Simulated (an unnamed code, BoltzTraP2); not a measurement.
## RbAgBr2 (invented, started as CuAu-ordered zincblende): deformation potentials from strained cells

What does a small strain do to the gap and valleys of RbAgBr2 (invented, started as CuAu-ordered zincblende)? The cell was relaxed beforehand at this level; its volume lies 16.0 % under that of the starting entry.

Calculated with the unnamed code; DFT PBE, scalar-relativistic, plane waves, PAW.

### 1. Starting point

Symmetry: P4/mmm, No. 123, tetragonal system. The conventional cell has a = 5.565 Å, b = 5.565 Å, c = 4.577 Å, α = 90.00°, β = 90.00°, γ = 90.00°. Nearest to Rb lie 8 Br at 3.60 Å. Ag has 4 Br at 2.78 Å nearest. Nearest to Br lie 2 Ag at 2.78 Å and 4 Rb at 3.60 Å. Farther neighbours and most contacts between anions are not listed. That group holds within 0.01 Å; judged at 0.001 Å it is P-4m2 (No. 115).

Structure file:

```cif
data_structure
_symmetry_space_group_name_H-M 'P4/mmm'
_symmetry_Int_Tables_number 123
_cell_length_a 5.5650
_cell_length_b 5.5650
_cell_length_c 4.5766
_cell_angle_alpha 90.000
_cell_angle_beta 90.000
_cell_angle_gamma 90.000
_cell_volume 141.74
loop_
_atom_site_label
_atom_site_type_symbol
_atom_site_symmetry_multiplicity
_atom_site_Wyckoff_symbol
_atom_site_fract_x
_atom_site_fract_y
_atom_site_fract_z
_atom_site_occupancy
Rb1 Rb 1 a 0.00000 0.00000 0.00000 1
Ag1 Ag 1 d 0.50000 0.50000 0.50000 1
Br1 Br 2 e 0.00000 0.50000 0.50000 1
```

### 2. Tight relaxation

The runs that follow take small differences, which need a base closer to rest than an ordinary relaxation gives.

input.yaml

```yaml
crystal:
  lattice:
    - [5.5650222216, 0.0, 0.0]
    - [0.0, 5.5650222216, 0.0]
    - [0.0, 0.0, 4.5766209777]
  atoms:
    - { symbol: Rb, position: [0.0, 0.0, 0.0] }
    - { symbol: Ag, position: [0.5, 0.5, 0.5] }
    - { symbol: Br, position: [0.0, 0.5, 0.5004490056] }
    - { symbol: Br, position: [0.5, 0.0, 0.4995509944] }
kpoints:
  mp_grid: { grid: [6, 6, 8] }
hamiltonian:
  xc: pbe
scf:
  occupations: { method: gaussian, width: 0.01 }
output:
  forces: true
  stress: true
  eigenvalues: true
  write_density: true
  write_potential: true
  elf: true
  volumetric_format: npy
relax:
  adjacent_minimum: "off"
  f_tol: 0.001
  max_steps: 60
  cell: { stress_tol: 0.01 }
```

The run is started by

```console
dft run input.yaml --threads 2 --pin off --max-ram 5120MiB --backend cpu --events-out ev --progress --plain --runs-dir out
```

Numbers of over 12 decimals in the logs are rounded to 6 here.

Log:

```text
Engine: dft, x86_64-unknown-linux-gnu
Pseudopotentials: kind: paw
Pseudopotential: Rb, paw, valence charge 9, recommended cutoff 420 eV (normal), Rb.paw
Pseudopotential: Ag, paw, valence charge 19, recommended cutoff 420 eV (normal), Ag.paw
Pseudopotential: Br, paw, valence charge 7, recommended cutoff 420 eV (normal), Br.paw
Functional definition: PBE
  parameter kappa = 0.804
[...]
F+E_penalty+E_count = -16428.34857617 eV   max|allowed force component| = 1.608e-4 eV/Å   (the final SCF, on the basis selected at the relaxed cell)
  cell:  # Å, volume = 141.7946 Å³
    - [5.565775, 0, 0]
    - [0, 5.565775, 0.0]
    - [0, 0.0, 4.577290]
  atoms:
    - { symbol: Rb, position: [0, 0, 0] }
    - { symbol: Ag, position: [0.5, 0.5, 0.5] }
    - { symbol: Br, position: [0, 0.5, 0.500433] }
    - { symbol: Br, position: [0.5, 0, 0.499567] }
[key lines of the parts left out:]
SCF converged after 6 iterations
Free energy (F): -16428.348576 eV
Fermi energy:    4.423271 eV
P = ⅓ Tr σ = 0.0069 GPa (0.069 kbar)
```

Wall time 8.5 s (2 threads of AMD EPYC 9R45, shared host); peak memory 0.55 GiB; 17 s of CPU time.

Little changed from the start: no atom moved by 0.005 Å and no cell edge by 0.1 %.

This step gave:

* free energy: -16428.3486 eV
* pressure: 0.006931 GPa
* energy per atom: -4107.0871 eV
* volume per atom: 35.45 Å³
* VBM k: -0.5, -0.5, -0.5
* CBM k: 0, 0, 0
* gap on the ground-state mesh: 0.1909 eV
* direct gap on the ground-state mesh: 2.115 eV

### 3. Curvature at the band edges

Central differences along 13 directions give the curvature at each extremum. Two step lengths are used, which the caption names.

input.yaml

```yaml
crystal:
  lattice:
    - [5.5657747582, 0.0, 0.0]
    - [0.0, 5.5657747582, 0.0]
    - [0.0, 0.0, 4.5772895974]
  atoms:
    - { symbol: Rb, position: [0.0, 0.0, 0.0] }
    - { symbol: Ag, position: [0.5, 0.5, 0.5] }
    - { symbol: Br, position: [0.0, 0.5, 0.5004329487] }
    - { symbol: Br, position: [0.5, 0.0, 0.4995670513] }
kpoints:
  mp_grid: { grid: [6, 6, 8] }
hamiltonian:
  xc: pbe
scf:
  occupations: { method: gaussian, width: 0.01 }
  n_extra_bands: 10
output:
  eigenvalues: true
  eigenstates:
    kpoints:
      - [0.0, 0.0, 0.0]
      - [0.007086565, 0.0, 0.0]
      - [0.0, 0.007086565, 0.0]
      - [0.0, 0.0, 0.005827986]
      - [0.005010958, 0.005010958, 0.0]
      - [0.005010958, -0.005010958, 0.0]
      - [0.005010958, 0.0, 0.004121009]
      - [0.005010958, 0.0, -0.004121009]
      [... 98 more points cut here ...]
checkpoint:
  read: start.run
  write: ck
  compress: false
  write_wavefunctions: false
  write_every: 100000
```

Log:

```text
Warning: checkpoint.read: basis.xc_grid differs: saved 2, current 1 (points along each axis for each point of the dense box; where the key is left out runs that use forces, runs that use the stress, dielectric runs by a finite field, finite-displacement phonons, runs of phonons.displacement_patterns under a GGA or a meta-GGA, phonons by method: dfpt, dielectric runs by the response, runs on support functions, runs on [...]
[...]
--- Band table (eV; the first three rows and the last of 50) ---
  k-point 0: bands = [... 17 lower, 1.8601, 2.2667, 2.2667, 2.2686, 4.5188, 7.8845, 8.8407, 9.6658, ... 6 higher]
  k-point 1: bands = [... 17 lower, 1.7056, 2.1679, 2.2537, 2.2537, 4.6564, 8.1153, 8.9768, 9.9667, ... 6 higher]
  k-point 2: bands = [... 17 lower, 1.3849, 1.9426, 2.2245, 2.2245, 4.9832, 8.7075, 9.0634, 10.5735, ... 6 higher]
  k-point 49: bands = [... 17 lower, 2.1509, 2.1509, 2.6561, 4.3278, 6.4428, 9.1867, 9.3283, 9.3283, ... 6 higher]
[key lines of the parts left out:]
SCF converged after 3 iterations
Free energy (F): -16428.348671 eV
Fermi energy:    4.423300 eV
```

Wall time 7.3 s (2 threads); peak memory 0.56 GiB.

Numbers from this step:

```
free energy                     : -16428.3487 eV
energy per atom                 : -4107.0872 eV
gap                             : 0.1909 eV
least direct gap at the extrema : 2.115 eV
```

Principal masses from central differences at 0.008 and 0.03 1/Å; none where several bands meet, where no mass tensor could be fitted or where the gap at the point is too small for a parabola. Band extrema:

| band | point | k1 | k2 | k3 | valleys in the zone | degeneracy | E - E_VBM (eV) | direct gap there (eV) | m1 (m_e) | m2 (m_e) | m3 (m_e) | DOS mass of one valley (m_e) | conductivity mass (m_e) | non-parabolicity (1/eV) |
| --- | --- | --- | --- | --- | --- | --- | --- | --- | --- | --- | --- | --- | --- | --- |
| conduction | Γ | 0 | 0 | 0 | 1 | 1 | 0.1909 | 2.25 | 0.227 | 0.227 | 0.755 | 0.338 | 0.296 | - |
| valence | A | -0.5 | -0.5 | -0.5 | 1 | 1 | 0 | 2.115 | 0.323 | 0.323 | 25.4 | 1.38 | 0.482 | - |

The refined gap is 0.191 eV, within a few meV of the value on the ground-state mesh.

### 4. Strained cell: uniform, +0.5 %

Uniform scaling of the cell gives the volume potentials and the stiffness against it.

The cell differs from the one that the last finished run ended in (a 5.566 → 5.594 Å, b 5.566 → 5.594 Å, c 4.577 → 4.600 Å).

input.yaml

```yaml
crystal:
  lattice:
    - [5.593603632, 0.0, 0.0]
    - [0.0, 5.593603632, 0.0]
    - [0.0, 0.0, 4.6001760454]
  atoms:
    - { symbol: Rb, position: [0.0, 0.0, 0.0] }
    - { symbol: Ag, position: [0.5, 0.5, 0.5] }
    - { symbol: Br, position: [0.0, 0.5, 0.5004329487] }
    - { symbol: Br, position: [0.5, 0.0, 0.4995670513] }
kpoints:
  mp_grid: { grid: [6, 6, 6] }
hamiltonian:
  xc: pbe
scf:
  occupations: { method: gaussian, width: 0.01 }
  n_extra_bands: 7
output:
  forces: true
  stress: true
  eigenvalues: true
  eigenstates: { kpoints: [[0.0, 0.0, 0.0], [0.5, 0.5, 0.5]] }
  write_potential: true
  volumetric_format: npy
relax:
  adjacent_minimum: "off"
  f_tol: 0.002
  max_steps: 30
```

Log:

```text
[...]
--- Relaxed structure (2 steps of the walk, 2 accepted, 0 SCFs on fresh bases) ---
  F+E_penalty+E_count = -16428.34674612 eV   max|allowed force component| = 1.719e-4 eV/Å
  atoms:
    - { symbol: Rb, position: [0.0, 0.0, 0.0] }
    - { symbol: Ag, position: [0.500000, 0.500000, 0.500000] }
    - { symbol: Br, position: [0.0, 0.500000, 0.500433] }
    - { symbol: Br, position: [0.500000, 0.0, 0.4995670513] }
[key lines of the parts left out:]
SCF converged after 4 iterations
Free energy (F): -16428.346746 eV
Fermi energy:    4.258351 eV
P = ⅓ Tr σ = -0.2773 GPa (-2.773 kbar)
```

Elapsed: 4.7 s, on 2 threads; peak memory 0.52 GiB.

Hardly anything moved in the relaxation; the energy changed by under 0.2 meV an atom.

From the run's Fermi level; bands 1 to 21 are filled. Levels at the listed points:

| k1 | k2 | k3 | band 19 (eV) | band 20 (eV) | band 21 (eV) | band 22 (eV) | band 23 (eV) | band 24 (eV) |
| --- | --- | --- | --- | --- | --- | --- | --- | --- |
| 0 | 0 | 0 | -2.115 | -2.115 | -2.111 | 0.1142 | 3.475 | 4.454 |
| 0.5 | 0.5 | 0.5 | -2.238 | -1.733 | -0.1142 | 2.083 | 4.772 | 4.914 |

The pressure is -0.28 GPa.

### 5. Strained cell: uniform, -0.5 %

The opposite sign, so that central differences cancel the even orders.

The cell differs from the one that the last finished run ended in (a 5.594 → 5.538 Å, b 5.594 → 5.538 Å, c 4.600 → 4.554 Å).

Edit input.yaml of step 4 so:

```diff
@@ -2,5 +2,5 @@
   lattice:
-    - [5.593603632, 0.0, 0.0]
-    - [0.0, 5.593603632, 0.0]
-    - [0.0, 0.0, 4.6001760454]
+    - [5.5379458845, 0.0, 0.0]
+    - [0.0, 5.5379458845, 0.0]
+    - [0.0, 0.0, 4.5544031494]
   atoms:
```

Log:

```text
[...]
Crystal: 4 atoms, lattice volume = 139.678 Å³
Basis set: ecut = 420 eV, 2699 PW (Γ), exchange–correlation on 80×80×64 points (8 copies of the dense FFT grid, shifted against one another)
Bands: 28, of which v1, the nominal top of the filled ones, is band 21 counted from 1 (20 counted from 0)
Symmetry: 8 space group operations
[...]
k-point 39: bands = [... 17 lower, 2.2847, 2.2847, 2.7897, 4.5156, 6.5458, 9.3454, 9.4869, 9.4869, ... 3 higher]
--- Relaxed structure (2 steps of the walk, 2 accepted, 0 SCFs on fresh bases) ---
  F+E_penalty+E_count = -16428.34647235 eV   max|allowed force component| = 1.469e-4 eV/Å
  atoms:
    - { symbol: Rb, position: [0.0, 0.0, 0.0] }
    - { symbol: Ag, position: [0.5, 0.5, 0.5] }
    - { symbol: Br, position: [0.0, 0.5, 0.500433] }
    - { symbol: Br, position: [0.5, 0.0, 0.4995670513] }
[key lines of the parts left out:]
SCF converged after 4 iterations
Free energy (F): -16428.346472 eV
Fermi energy:    4.591861 eV
P = ⅓ Tr σ = 0.3154 GPa (3.154 kbar)
```

Wall time 4.6 s (2 threads); peak memory 0.52 GiB; 8.9 s of CPU time.

No atom moved by 0.005 Å in the relaxation.

From the run's Fermi level; bands 1 to 21 are filled. Levels at the listed points:

```
 k1   k2   k3  band 19 (eV)  band 20 (eV)  band 21 (eV)  band 22 (eV)  band 23 (eV)  band 24 (eV)
  0    0    0          -2.2        -2.199        -2.199        0.0762         3.446          4.38
0.5  0.5  0.5        -2.307        -1.802       -0.0762         1.954         4.753         4.895
```

The pressure is 0.32 GPa.

### 6. Strained cell: along x, +0.5 %

A stretch along x gives the potentials and stresses for that axis.

The cell differs from the one that the last finished run ended in (a 5.538 → 5.594 Å, b 5.538 → 5.566 Å, c 4.554 → 4.577 Å).

Edit input.yaml of step 5 so:

```diff
@@ -2,5 +2,5 @@
   lattice:
-    - [5.5379458845, 0.0, 0.0]
-    - [0.0, 5.5379458845, 0.0]
-    - [0.0, 0.0, 4.5544031494]
+    - [5.593603632, 0.0, 0.0]
+    - [0.0, 5.5657747582, 0.0]
+    - [0.0, 0.0, 4.5772895974]
   atoms:
```

Log:

```text
[...]
Crystal: 4 atoms, lattice volume = 142.504 Å³
Basis set: ecut = 420 eV, 2783 PW (Γ), exchange–correlation on 80×80×64 points (8 copies of the dense FFT grid, shifted against one another)
Bands: 28, of which v1, the nominal top of the filled ones, is band 21 counted from 1 (20 counted from 0)
Symmetry: 4 space group operations
[...]
k-point 63: bands = [... 17 lower, 2.0996, 2.1053, 2.6073, 4.2540, 6.4078, 9.1332, 9.2686, 9.2724, ... 3 higher]
--- Relaxed structure (2 steps of the walk, 2 accepted, 0 SCFs on fresh bases) ---
  F+E_penalty+E_count = -16428.34814531 eV   max|allowed force component| = 2.156e-4 eV/Å
  atoms:
    - { symbol: Rb, position: [0.0, 0.0, 0.0] }
    - { symbol: Ag, position: [0.5, 0.5, 0.5] }
    - { symbol: Br, position: [0.0, 0.5, 0.500433] }
    - { symbol: Br, position: [0.5, 0.0, 0.4995670513] }
[key lines of the parts left out:]
SCF converged after 3 iterations
Free energy (F): -16428.348145 eV
Fermi energy:    4.357732 eV
P = ⅓ Tr σ = -0.1165 GPa (-1.165 kbar)
```

Elapsed: 6.7 s, on 2 threads; peak memory 0.58 GiB.

Hardly anything moved in the relaxation; the energy changed by under 0.2 meV an atom.

From the run's Fermi level; bands 1 to 21 are filled. Levels at the listed points:

```csv
k1,k2,k3,band 19 (eV),band 20 (eV),band 21 (eV),band 22 (eV),band 23 (eV),band 24 (eV)
0,0,0,-2.137,-2.134,-2.127,0.1038,3.473,4.445
0.5,0.5,0.5,-2.252,-1.75,-0.1038,2.05,4.776,4.911
```

### 7. Strained cell: along x, -0.5 %

The same strain reversed: the difference of the two runs gives the linear term.

The cell differs from the one that the last finished run ended in (a 5.594 → 5.538 Å).

Edit input.yaml of step 6 so:

```diff
@@ -2,3 +2,3 @@
   lattice:
-    - [5.593603632, 0.0, 0.0]
+    - [5.5379458845, 0.0, 0.0]
     - [0.0, 5.5657747582, 0.0]
```

Log:

```text
[...]
Crystal: 4 atoms, lattice volume = 141.086 Å³
Basis set: ecut = 420 eV, 2723 PW (Γ), exchange–correlation on 80×80×64 points (8 copies of the dense FFT grid, shifted against one another)
Bands: 28, of which v1, the nominal top of the filled ones, is band 21 counted from 1 (20 counted from 0)
Symmetry: 4 space group operations
[...]
k-point 63: bands = [... 17 lower, 2.1970, 2.2030, 2.7056, 4.4022, 6.4781, 9.2407, 9.3845, 9.3880, ... 3 higher]
--- Relaxed structure (2 steps of the walk, 2 accepted, 0 SCFs on fresh bases) ---
  F+E_penalty+E_count = -16428.34806264 eV   max|allowed force component| = 1.704e-4 eV/Å
  atoms:
    - { symbol: Rb, position: [0.0, 0.0, 0.0] }
    - { symbol: Ag, position: [0.5, 0.5, 0.5] }
    - { symbol: Br, position: [0.0, 0.5, 0.500433] }
    - { symbol: Br, position: [0.5, 0.0, 0.4995670513] }
[key lines of the parts left out:]
SCF converged after 4 iterations
Free energy (F): -16428.348063 eV
Fermi energy:    4.489463 eV
P = ⅓ Tr σ = 0.1365 GPa (1.365 kbar)
```

It took 6.9 s on 2 threads; peak memory 0.58 GiB.

Hardly anything moved in the relaxation; the energy changed by under 0.2 meV an atom.

From the run's Fermi level; bands 1 to 21 are filled. Levels at the listed points:

| k1 | k2 | k3 | band 19 (eV) | band 20 (eV) | band 21 (eV) | band 22 (eV) | band 23 (eV) | band 24 (eV) |
| --- | --- | --- | --- | --- | --- | --- | --- | --- |
| 0 | 0 | 0 | -2.183 | -2.179 | -2.176 | 0.0872 | 3.449 | 4.389 |
| 0.5 | 0.5 | 0.5 | -2.286 | -1.784 | -0.0872 | 1.989 | 4.751 | 4.895 |

### 8. Strained cell: along z, +0.5 %

A stretch along z gives the potentials and stresses for that axis.

The cell differs from the one that the last finished run ended in (a 5.538 → 5.566 Å, c 4.577 → 4.600 Å).

Edit input.yaml of step 7 so:

```diff
@@ -2,5 +2,5 @@
   lattice:
-    - [5.5379458845, 0.0, 0.0]
+    - [5.5657747582, 0.0, 0.0]
     - [0.0, 5.5657747582, 0.0]
-    - [0.0, 0.0, 4.5772895974]
+    - [0.0, 0.0, 4.6001760454]
   atoms:
```

Log:

```text
[...]
Crystal: 4 atoms, lattice volume = 142.504 Å³
Basis set: ecut = 420 eV, 2771 PW (Γ), exchange–correlation on 80×80×64 points (8 copies of the dense FFT grid, shifted against one another)
Bands: 28, of which v1, the nominal top of the filled ones, is band 21 counted from 1 (20 counted from 0)
Symmetry: 8 space group operations
[...]
--- Relaxed structure (2 steps of the walk, 2 accepted, 0 SCFs on fresh bases) ---
  F+E_penalty+E_count = -16428.34843425 eV   max|allowed force component| = 1.257e-4 eV/Å
  atoms:
    - { symbol: Rb, position: [0.0, 0.0, 0.0] }
    - { symbol: Ag, position: [0.500000, 0.500000, 0.500000] }
    - { symbol: Br, position: [0.0, 0.500000, 0.500433] }
    - { symbol: Br, position: [0.500000, 0.0, 0.4995670513] }
[key lines of the parts left out:]
SCF converged after 4 iterations
Free energy (F): -16428.348434 eV
Fermi energy:    4.388430 eV
P = ⅓ Tr σ = -0.0355 GPa (-0.355 kbar)
```

Wall time 4 s (2 threads); peak memory 0.51 GiB.

[end of part 1 of 2]

[Launcher and loader lines and one remark on files are left out of these logs.]

[Logs are printed without paths, hosts, clocks, repeated set-up lines and the standing remarks that a program may print on its own settings, such as how far it seeks lower states.]

[Hosts, paths, dates, database ids (printed as entryN), source tags and the programs' standing remarks are cut or masked in the printed files.]
